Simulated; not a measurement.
# Ga2SSe bilayer (AA') in a perpendicular field, part 3 of 3

What dipole does a perpendicular field induce in the Ga2SSe bilayer (AA'), and does the gap follow? A positive field points along +c.

Plane-wave DFT, PBE-D3(BJ), built-in PAW (the session's first sound run).

So far, gap along the path (eV): step 3 (atoms held, field 0, start network) 1.72; step 5 (field -0.05 V/Å) 1.74; step 6 (field 0.1 V/Å) 1.65; step 7 (field 0.2 V/Å) 1.57; step 8 (field 0.3 V/Å) 1.48.

**9. Response, atoms held**

This step: plane-wave DFT, PBE-D3(BJ), built-in PAW; response to a field along the normal, atoms held.

The dipoles give the slope, and the difference of two potentials shows where the field is screened.

This step gave:

```
equivalent conductor thickness p/(ε₀AE) : 13.12 Å
distance between the outer atoms        : 12.58 Å
```

The dipole of the cell by applied field:

```tsv
applied field (V/Å)	dipole of the cell (e·Å)
-0.050	-0.0746
0.000	-0.0320
0.050	0.0105
0.100	0.0531
0.200	0.138
0.300	0.224
```

Local field over the applied field, running mean. From the potentials at -0.05 and 0.05 V/Å; running mean over 2.5 Å. The local field over applied field by z:

z (Å), local field over applied field and a bar:
```
        5      0.995 ##############################
        6      0.962 #############################
        7      0.791 #######################
        8      0.450 ############
        9      0.141 ##
       10      0.068 
       11      0.099 #
       12      0.096 #
       13      0.094 #
       14      0.212 #####
       15      0.355 #########
       16      0.294 #######
       17      0.106 #
       18      0.066 
       19      0.106 #
       20      0.091 #
       21      0.108 #
       22      0.300 ########
       23      0.648 ###################
       24      0.913 ###########################
       25      0.988 ##############################
       26      0.999 ##############################
```

The induced electron density oscillates, so the rows of the table below give means over windows of 1 Å about each position, cut where the curve ends. Its maxima inside the range that stand out by 2 % of the span (Å: e/Å³ per V/Å): 7.9: 0.00357, 11.0: 7.5e-4, 12.6: 0.00129, 16.0: 0.00265, 18.8: 7.0e-4, 20.5: 0.00131. Its minima: 10.3: -0.00133, 11.9: -7.3e-4, 14.6: -0.00257, 18.1: -0.00131, 19.7: -7.5e-4, 22.5: -0.00356.

Electrons, planar mean, per unit field. The induced electron density by z; means over each step:

z (Å), induced electron density (e/Å³ per V/Å) and a bar from the least value:
```
        5    0.00003 #############
        6    0.00021 ###############
        7    0.00132 #####################
        8    0.00305 ##############################
        9    0.00091 ##################
       10   -0.00074 #########
       11    0.00028 ###############
       12   -0.00017 ############
       13    0.00035 ###############
       14   -0.00152 #####
       15   -0.00099 ########
       16    0.00213 #########################
       17    0.00067 #################
       18   -0.00078 #########
       19    0.00026 ###############
       20    0.00003 ##############
       21    0.00005 ##############
       22   -0.00209 ##
       23   -0.00244 
       24   -0.00050 ###########
       25   -0.00006 #############
       26   -0.00001 #############
```

The smaller of the gaps on the path and on the k-mesh, counted as 0 under 0.03 eV. Gap against applied field:

```tsv
applied field (V/Å)	gap (eV)
-0.050	1.74
0.000	1.72
0.050	1.69
0.100	1.65
0.200	1.57
0.300	1.48
```

By hand: between -0.05 and 0.05 V/Å the dipole changes by 0.08507 e·Å, a slope of 0.8507 e·Å²/V. A perfect conductor of thickness t has p = ε₀AEt, so t = 180.95 × 0.8507 / 11.736 = 13.12 Å (e/ε₀ = 180.95 V·Å, A in Å²).

The induced dipole is that of a conductor 13.12 Å thick.

**10. With spin-orbit coupling, k-mesh 12×12×1**

This step: plane-wave DFT, PBE, fully relativistic PAW with spin-orbit coupling.

Heavy atoms split their bands by spin-orbit coupling, so this run uses fully relativistic files and two-component states.

File input.yaml:

```yaml
crystal:
  lattice:
    - [3.681277292, 0.0, 0.0]
    - [-1.840638646, 3.1880796532, 0.0]
    - [0.0, 0.0, 30.5812838475]
  atoms:
    - { symbol: Se, position: [0.3333333333, 0.6666666667, 0.294297651] }
    - { symbol: Ga, position: [0.0, 0.0, 0.3342379696] }
    - { symbol: Ga, position: [0.0, 0.0, 0.4142378415] }
    - { symbol: S, position: [0.3333333333, 0.6666666667, 0.4484498413] }
    - { symbol: Se, position: [0.0, 0.0, 0.5515317429] }
    - { symbol: Ga, position: [0.3333333333, 0.6666666667, 0.5913654326] }
    - { symbol: Ga, position: [0.3333333333, 0.6666666667, 0.6713806347] }
    - { symbol: S, position: [0.0, 0.0, 0.705702349] }
kpoints:
  mp_grid: { grid: [12, 12, 1] }
  band_path:
    path: [[0, 0, 0], [0.5, 0, 0], [0.33333333, 0.33333333, 0], [0, 0, 0]]
    npoints: 16
hamiltonian:
  xc: pbe
  pseudopotentials: { kind: paw_fr }
magnetization:
  noncollinear: true
  spin_orbit: true
scf:
  occupations: { method: fermi_dirac, width: 0.05 }
  convergence: { dr2_threshold: 1.0e-09 }
efield:
  axis: 3
  dipole_correction: true
  ramp_position: 0.97
  ramp_width: 0.06
  amplitude: 0
output:
  write_potential: true
  write_density: true
  volumetric_format: npy
```

The run is started by

```bash
$ dft run input.yaml --threads 4 --pin off --max-ram 12288MiB --backend cpu --events-out ev --progress --plain --runs-dir out
```

Numbers of over 12 decimals in the logs are rounded to 6 here.

Output:

```text
[...]
non-collinear run that drives no moment, with spin-orbit: no starting moment large enough to seed its density (crystal.atoms[].spin), no starting occupations that ask for one, no magnetisation constraint and no magnetic field, so the semilocal B_xc is pinned to zero
Crystal: 8 atoms, lattice volume = 358.908 Å³
Basis set: ecut = 420 eV, 7027 PW (Γ)
Bands: 116, of which v1, the nominal top of the filled ones, is band 96 counted from 1 (95 counted from 0)
Symmetry: 6 space group operations + 6 with time reversal
[...]
k-points: 19 of 144 (time reversal used)
Projection manifold: j_resolved (fully-relativistic pseudo-atomic orbitals)
[...]
SCF iter   1: F=—  HF=-27880.606478 eV  |F-HF|=—  |Δ(HF+E_count)|=         —  Δρ=2.68e-2  dr2=3.04e0  dr2_m=0.00e0 (ungated)  ethr=3.10e-3  |M|=0.00e0 ∫|m|=0.00e0 μB  |m|>n=0.0e0 m-floor=0.0e0 τ_xc=0.0e0  β_m=0.30  p=0.000 e·Å  D=7.19e-8 V/Å  ΔV_dip=-0.00 eV  dr2_dipole=1.68e-2  V_vac-E_F(+/−)=5.58/5.58 eV  ⟨swp⟩=7.5  Hψ=11059  notcnv=0  defer=28
[...]
spin=Noncollinear: Resta preconditioning applied to the charge; magnetization (m_x, m_y, m_z) channels mix plain (no charge-response kernel on spin).
SCF iter   2: F=—  HF=-27880.052956 eV  |F-HF|=—  |Δ(HF+E_count)|=   5.54e-1  Δρ=1.82e-2  dr2=1.10e0  dr2_m=0.00e0 (ungated)  ethr=3.10e-3  |M|=0.00e0 ∫|m|=0.00e0 μB  |m|>n=0.0e0 m-floor=0.0e0 τ_xc=0.0e0  β_m=0.49  p=-0.033 e·Å  D=-1.69e-2 V/Å  ΔV_dip=0.52 eV  dr2_dipole=4.88e-4  V_vac-E_F(+/−)=5.66/5.15 eV  ⟨swp⟩=2.0  Hψ=2694  notcnv=0  defer=232
[...]
SCF iter  13: F=-27879.872141 eV  HF=-27879.872141 eV  |F-HF|=4.04e-10  |Δ(HF+E_count)|=   6.44e-9  Δρ=3.91e-7  dr2=8.52e-10  dr2_m=0.00e0 (ungated)  ethr=1.04e-12  |M|=0.00e0 ∫|m|=0.00e0 μB  |m|>n=0.0e0 m-floor=0.0e0 τ_xc=0.0e0  p=-0.032 e·Å  D=-1.62e-2 V/Å  ΔV_dip=0.50 eV  dr2_dipole=9.78e-12  V_vac-E_F(+/−)=5.03/4.53 eV  ⟨swp⟩=12.4  Hψ=9438  notcnv=0
SCF 1 converged in 13 iterations: F = -27879.872141 eV  dr2 = 8.52e-10
[...]
SCF converged after 13 iterations
Magnetization: |M| = 0.0000 μB,  M = (+0.0000, +0.0000, +0.0000) μB
Absolute magnetization: 0.0000 μB (∫|m|)
  site 0: m = (+0.0000, +0.0000, +0.0000) μB, |m| = 0.0000 μB  (R = 1.01 Å)
  site 1: m = (+0.0000, +0.0000, +0.0000) μB, |m| = 0.0000 μB  (R = 1.01 Å)
  site 2: m = (+0.0000, +0.0000, +0.0000) μB, |m| = 0.0000 μB  (R = 0.98 Å)
  site 3: m = (+0.0000, +0.0000, +0.0000) μB, |m| = 0.0000 μB  (R = 0.98 Å)
  site 4: m = (+0.0000, +0.0000, +0.0000) μB, |m| = 0.0000 μB  (R = 1.01 Å)
  site 5: m = (+0.0000, +0.0000, +0.0000) μB, |m| = 0.0000 μB  (R = 1.01 Å)
  site 6: m = (+0.0000, +0.0000, +0.0000) μB, |m| = 0.0000 μB  (R = 0.98 Å)
  site 7: m = (+0.0000, +0.0000, +0.0000) μB, |m| = 0.0000 μB  (R = 0.98 Å)
Free energy (F): -27879.872141 eV
[...]
Internal energy: -27879.872141 eV  (E = F + TS)
E sigma→0 (E₀):  -27879.872141 eV
Fermi energy:    1.455506 eV
Dipole field:    D = -0.016239 V/Å  (p = -0.032210 e·Å, saw-weighted, corrected)
Work function:   Φ+ = 5.0283 eV   Φ− = 4.5316 eV
[...]
--- Band table (eV; the first three rows and the last of 19) ---
  k-point 0: bands = [... 92 lower, 0.3175, 0.3175, 0.5324, 0.5324, 2.2653, 2.2653, 2.7804, 2.7804, ... 16 higher]
  k-point 1: bands = [... 92 lower, 0.0962, 0.1104, 0.5586, 0.5676, 2.6862, 2.7148, 3.1123, 3.1445, ... 16 higher]
  k-point 2: bands = [... 92 lower, -0.0016, 0.0194, 0.4896, 0.5057, 3.2536, 3.2775, 3.5494, 3.5755, ... 16 higher]
  k-point 18: bands = [... 92 lower, -1.1025, -1.0472, -1.0418, -1.0282, 2.6585, 2.6648, 3.0232, 3.0290, ... 16 higher]
```

Wall time 4.2 min (4 threads of Arm Neoverse V2, shared host); peak memory 3.8 GiB; 17 min of CPU time.

Numbers from this step:

```
dipole along the normal            : -0.03221 e·Å
gap along the path                 : 1.698 eV
smallest direct gap along the path : 1.733 eV
step between the vacuum levels     : 0.4966 eV
ionisation energy, upper face      : 5.916 eV
electron affinity, upper face      : 4.218 eV
ionisation energy, lower face      : 5.419 eV
gap, the smaller of path and mesh  : 1.698 eV
```

Electronic bands along the path, in eV, zero at the Fermi level of the run, which the smearing sets inside the gap:

```tsv
point	band 93	band 94	band 95	band 96	band 97	band 98	band 99	band 100
Γ	-1.14	-1.14	-0.92	-0.92	0.81	0.81	1.32	1.32
halfway	-1.54	-1.51	-1.22	-1.20	1.56	1.56	1.87	1.87
M	-2.62	-2.62	-2.32	-2.32	0.87	0.87	1.16	1.16
halfway	-2.58	-2.56	-2.35	-2.32	1.48	1.49	1.73	1.75
K	-2.56	-2.50	-2.50	-2.48	1.20	1.21	1.57	1.57
halfway	-1.58	-1.55	-1.33	-1.29	2.17	2.18	2.32	2.37
Γ	-1.14	-1.14	-0.92	-0.92	0.81	0.81	1.32	1.32
```

The gap is 1.70 eV, with the valence edge 5.92 eV and the conduction edge 4.22 eV under the upper vacuum level.

**11. With spin-orbit coupling, k-mesh 12×12×1, field 0.1 V/Å**

The same in a field along the normal.

input.yaml: that of step 10 with these lines changed.

```diff
@@ -16,5 +16,3 @@
   mp_grid: { grid: [12, 12, 1] }
-  band_path:
-    path: [[0, 0, 0], [0.5, 0, 0], [0.33333333, 0.33333333, 0], [0, 0, 0]]
-    npoints: 16
+  band_path: { path: [[0, 0, 0], [0.12, 0, 0]], npoints: 24 }
 hamiltonian:
@@ -31,5 +29,5 @@
   dipole_correction: true
-  ramp_position: 0.97
-  ramp_width: 0.06
-  amplitude: 0
+  ramp_position: 0.9591
+  ramp_width: 0.0768
+  amplitude: 0.1
 output:
```

Output:

```text
[...]
Crystal: 8 atoms, lattice volume = 358.908 Å³
Basis set: ecut = 420 eV, 7027 PW (Γ)
Bands: 116, of which v1, the nominal top of the filled ones, is band 96 counted from 1 (95 counted from 0)
Symmetry: 6 space group operations + 6 with time reversal
[...]
k-points: 19 of 144 (time reversal used)
[...]
k-point 0: bands = [... 92 lower, 0.3670, 0.3670, 0.5606, 0.5606, 2.2303, 2.2303, 2.8298, 2.8298, ... 16 higher]
  k-point 1: bands = [... 92 lower, 0.1449, 0.1454, 0.5867, 0.5976, 2.6467, 2.6733, 3.1677, 3.2014, ... 16 higher]
  k-point 2: bands = [... 92 lower, -0.0299, -0.0102, 0.5261, 0.5437, 3.2029, 3.2264, 3.6014, 3.6217, ... 16 higher]
  k-point 18: bands = [... 92 lower, -1.0657, -1.0109, -1.0004, -0.9757, 2.6104, 2.6181, 3.0683, 3.0754, ... 16 higher]
[key lines of the parts left out:]
SCF converged after 13 iterations
Magnetization: |M| = 0.0000 μB,  M = (+0.0000, +0.0000, +0.0000) μB
Free energy (F): -27879.873174 eV
Fermi energy:    1.452503 eV
Dipole field:    D = 0.026676 V/Å  (p = 0.052911 e·Å, saw-weighted, corrected)
```

Elapsed: 3 min, on 4 threads; peak memory 3.8 GiB.

Numbers from this step:

| Property | Result |
| --- | --- |
| dipole along the normal | 0.05291 e·Å |
| gap along the path | 1.632 eV |
| smallest direct gap along the path | 1.669 eV |
| gap, the smaller of path and mesh | 1.632 eV |

The dipole is 0.0529 e·Å, and the gap 1.632 eV.

**12. Spin splitting near the zone centre**

This step: plane-wave DFT, PBE, fully relativistic PAW with spin-orbit coupling; spin splitting near the zone centre.

Levels that meet at the zone centre are followed outwards; a split that grows in proportion to k gives the Rashba parameter as ΔE/2k.

Numbers from this step:

- largest split over 2k that stays linear in k: 0.7340 eV Å

Groups of levels that meet at the zone centre and whose split, tested at two k, grows in proportion to k or stays under 1 meV; groups that fail this test are left out. Spin splitting, by row:

```tsv
level at the first point (eV from the Fermi level)	states	split at k = 0.030 1/A (eV)	split over 2k (eV Å)
-2.17	2	0.0044	0.07442
-1.831	2	0.0434	0.734
-1.633	2	0.0051	0.08626
-1.415	2	0	0
-0.8919	2	0.004	0.06765
0.7778	2	0.008	0.1353
1.377	2	0.0092	0.1556
1.948	2	0.005	0.08457
2.369	2	0.0075	0.1268
```

**13. Varying the input**

This step: plane-wave DFT, PBE-D3(BJ), built-in PAW, but for the change named below.

A run with a changed input: it repeats the earlier run at 0.05 V/Å with hamiltonian.xc from pbe to r2scan, scf.occupations.method from fermi_dirac to gaussian, scf.occupations.width from 0.05 to 0.15 and basis.ecutrho_ratio to 9.

input.yaml, the sections that differ from step 11:

```yaml
kpoints:
  mp_grid: { grid: [18, 18, 1] }
  band_path:
    path: [[0, 0, 0], [0.5, 0, 0], [0.33333333, 0.33333333, 0], [0, 0, 0]]
    npoints: 16
hamiltonian:
  xc: r2scan
  dispersion: d3bj
scf:
  occupations: { method: gaussian, width: 0.15 }
  convergence: { dr2_threshold: 1.0e-10 }
efield:
  axis: 3
  dipole_correction: true
  ramp_position: 0.97
  ramp_width: 0.06
  amplitude: 0.05
basis:
  ecutrho_ratio: 9
# crystal, output: as in step 11
# magnetization: removed
```

Output:

```text
Warning: the engine holds no damping parameters fitted to this dispersion correction and functional, so the run takes those fitted to r2scan beside the three-body term, which d3bj leaves out (hamiltonian.dispersion, under Limitations)
[...]
Crystal: 8 atoms, lattice volume = 358.908 Å³
Basis set: ecut = 500 eV, 9159 PW (Γ), exchange–correlation on 180×180×1440 points (64 copies of the dense FFT grid, shifted against one another)
Bands: 58, of which v1, the nominal top of the filled ones, is band 48 counted from 1 (47 counted from 0)
Symmetry: 6 space group operations
[...]
k-points: 37 of 324 (time reversal used)
[...]
SCF iter   1: F=—  HF=-27935.534183 eV  |F-HF|=—  |Δ(HF+E_count)|=         —  Δρ=6.13e-3  dr2=9.71e-2  dr2_τ=2.66e-2  ethr=1.77e-3  p=-0.001 e·Å  D=-3.50e-4 V/Å  ΔV_dip=0.01 eV  dr2_dipole=1.01e-2  V_vac-E_F(+/−)=5.74/4.32 eV  ⟨swp⟩=7.5  Hψ=8551  notcnv=0
[...]
SCF iter  13: F=-27935.570757 eV  HF=-27935.570757 eV  |F-HF|=2.51e-10  |Δ(HF+E_count)|=  3.57e-10  Δρ=7.20e-8  dr2=7.35e-11  dr2_τ=6.66e-13  ethr=1.00e-12  p=0.014 e·Å  D=7.28e-3 V/Å  ΔV_dip=-0.22 eV  dr2_dipole=2.41e-11  V_vac-E_F(+/−)=5.48/4.29 eV  ⟨swp⟩=11.1  Hψ=7805  notcnv=0
SCF 1 converged in 13 iterations: F = -27935.570757 eV  dr2 = 7.35e-11
[...]
SCF converged after 13 iterations
Free energy (F): -27935.570757 eV
[...]
Internal energy: -27935.570757 eV  (E = F + TS)
E sigma→0 (E₀):  -27935.570757 eV
Fermi energy:    1.349371 eV
Dipole field:    D = 0.007278 V/Å  (p = 0.014436 e·Å, saw-weighted, corrected)
Work function:   not extracted (applied field tilts the vacuum); planar V_es + V_field profile in the machine report
[...]
--- Band table (eV; the first three rows and the last of 37) ---
  k-point 0: bands = [... 44 lower, -0.3493, -0.1118, -0.1118, 0.2791, 2.4877, 2.9997, 3.7293, 4.0562, ... 6 higher]
  k-point 1: bands = [... 44 lower, -0.4064, -0.2665, -0.1685, 0.2994, 2.6947, 3.1715, 3.9455, 4.2677, ... 6 higher]
  k-point 2: bands = [... 44 lower, -0.5627, -0.3238, -0.3023, 0.2994, 3.1219, 3.5315, 4.2102, 4.5156, ... 6 higher]
  k-point 36: bands = [... 44 lower, -1.7994, -1.7979, -1.3853, -1.3774, 2.6309, 3.0243, 3.8030, 4.0706, ... 6 higher]
```

The job ended after 71 s (4 threads; peak memory 3.8 GiB; 4.7 min of CPU time).

Numbers from this step:

* gap on the k-mesh: 2.073 eV
* dipole along the normal: 0.01444 e·Å
* gap along the path: 2.073 eV
* smallest direct gap along the path: 2.209 eV
* gap, the smaller of path and mesh: 2.073 eV

The electronic bands at the labelled points (eV, zero at the Fermi level of the run, which the smearing sets inside the gap):

```tsv
point	band 45	band 46	band 47	band 48	band 49	band 50	band 51	band 52
Γ	-1.70	-1.46	-1.46	-1.07	1.14	1.65	2.38	2.71
halfway	-2.50	-2.25	-1.72	-1.37	1.74	2.09	2.21	2.49
M	-3.08	-2.90	-2.85	-2.53	1.03	1.34	1.49	1.78
halfway	-3.24	-3.01	-2.80	-2.53	1.59	1.87	2.05	2.47
K	-3.15	-3.15	-2.73	-2.73	1.28	1.67	2.45	2.72
halfway	-3.19	-2.97	-1.77	-1.48	2.34	2.58	2.69	2.91
Γ	-1.70	-1.46	-1.46	-1.07	1.14	1.65	2.38	2.71
```

```tsv
quantity	this run	earlier run	difference
dipole along the normal (e·Å)	0.01444	0.01050	0.0039
gap along the path (eV)	2.073	1.686	0.39
smallest direct gap along the path (eV)	2.209	1.730	0.48
```

What moves beyond 0.01 in its unit (for the dipole 0.5 % and 5e-5 e·Å): dipole along the normal (+0.00394 e·Å), smallest direct gap along the path (+0.479 eV) and gap along the path (+0.387 eV).

**14. The same run with other settings**

This step: plane-wave DFT, PBE-D3(BJ), built-in PAW.

Another changed input: it repeats the earlier run at 0.05 V/Å with kpoints.mp_grid.grid from [18, 18, 1] to [12, 12, 1].

input.yaml: that of step 13 with these lines changed.

```diff
@@ -15,3 +15,3 @@
 kpoints:
-  mp_grid: { grid: [18, 18, 1] }
+  mp_grid: { grid: [12, 12, 1] }
   band_path:
@@ -20,6 +20,6 @@
 hamiltonian:
-  xc: r2scan
+  xc: pbe
   dispersion: d3bj
 scf:
-  occupations: { method: gaussian, width: 0.15 }
+  occupations: { method: fermi_dirac, width: 0.05 }
   convergence: { dr2_threshold: 1.0e-10 }
@@ -35,3 +35 @@
   volumetric_format: npy
-basis:
-  ecutrho_ratio: 9
```

Output:

```text
[...]
Crystal: 8 atoms, lattice volume = 358.908 Å³
Basis set: ecut = 420 eV, 7027 PW (Γ)
Bands: 58, of which v1, the nominal top of the filled ones, is band 48 counted from 1 (47 counted from 0)
Symmetry: 6 space group operations
[...]
k-points: 19 of 144 (time reversal used)
[...]
SCF iter   1: F=—  HF=-27881.929116 eV  |F-HF|=—  |Δ(HF+E_count)|=         —  Δρ=2.68e-2  dr2=3.03e0  ethr=3.10e-3  p=0.048 e·Å  D=2.42e-2 V/Å  ΔV_dip=-0.74 eV  dr2_dipole=2.18e-2  V_vac-E_F(+/−)=5.90/5.24 eV  ⟨swp⟩=7.9  Hψ=4893  notcnv=0  defer=1
[...]
SCF iter  15: F=-27881.193647 eV  HF=-27881.193647 eV  |F-HF|=2.55e-11  |Δ(HF+E_count)|=  1.09e-11  Δρ=8.24e-8  dr2=3.59e-11  ethr=1.00e-12  p=0.011 e·Å  D=5.30e-3 V/Å  ΔV_dip=-0.16 eV  dr2_dipole=3.30e-12  V_vac-E_F(+/−)=5.40/4.16 eV  ⟨swp⟩=10.8  Hψ=4111  notcnv=0
SCF 1 converged in 15 iterations: F = -27881.193647 eV  dr2 = 3.59e-11
[...]
SCF converged after 15 iterations
Free energy (F): -27881.193647 eV
[...]
Internal energy: -27881.193647 eV  (E = F + TS)
E sigma→0 (E₀):  -27881.193647 eV
Fermi energy:    1.443774 eV
Dipole field:    D = 0.005296 V/Å  (p = 0.010504 e·Å, saw-weighted, corrected)
Work function:   not extracted (applied field tilts the vacuum); planar V_es + V_field profile in the machine report
[...]
--- Band table (eV; the first three rows and the last of 19) ---
  k-point 0: bands = [... 44 lower, -0.0677, 0.1958, 0.1958, 0.5146, 2.2446, 2.7989, 3.4337, 3.7918, ... 6 higher]
  k-point 1: bands = [... 44 lower, -0.1896, -0.0361, 0.0747, 0.5568, 2.6775, 3.1513, 3.8642, 4.2119, ... 6 higher]
  k-point 2: bands = [... 44 lower, -0.4897, -0.2234, -0.0241, 0.5022, 3.2382, 3.5873, 3.7618, 4.0908, ... 6 higher]
  k-point 18: bands = [... 44 lower, -1.4730, -1.4640, -1.0459, -1.0322, 2.6365, 3.0443, 3.6460, 3.9415, ... 6 higher]
```

Run time: 25 s. Hardware: 4 threads; peak memory 1 GiB; 97 s of CPU time.

```tsv
quantity	this run	earlier run	difference
dipole along the normal (e·Å)	0.01050	0.01050	3.2e-6
gap along the path (eV)	1.686	1.686	-1.0e-5
smallest direct gap along the path (eV)	1.730	1.730	-9.0e-6
```

Nothing in the table moves by 0.01 in its unit (for the dipole 0.5 % and 5e-5 e·Å).

The change did no harm here.

**15. Summary of results**

```yaml
gap_without_field: 1.72 eV
ionisation_energy_upper_face: 5.94 eV
electron_affinity_upper_face: 4.22 eV
step_between_the_vacuum_levels: 0.494 eV
equivalent_conductor_thickness_atoms_held: 13.1 Å
largest_split_over_2k_that_stays_linear_in_k_at_0p1_v_a: 0.734 eV Å
```

In words: The induced dipole equals that of a perfect conductor 13.12 Å thick, while the outer atoms lie 12.58 Å apart; an out-of-plane ε follows only once a thickness t is chosen, by 1 − 1/ε = 13.12 Å / t. The two faces differ: the vacuum level above lies 0.49 eV higher than the one below. The gap goes from 1.72 eV to 1.48 eV at 0.3 V/Å. Semilocal functionals give gaps that are too small, and excitons are not included. The field series itself is without spin-orbit coupling.

[Logs are printed without paths, hosts, clocks, repeated set-up lines and the standing remarks that a program may print on its own settings, such as how far it seeks lower states.]

[Hosts, paths, dates, database ids (printed as entryN), source tags and the programs' standing remarks are cut or masked in the printed files.]

[Maps of the electrostatic potential energy from the program leave out the sawtooth potential of an applied field or a dipole correction, so their vacuum need not be flat; planar profiles and work functions include it.]
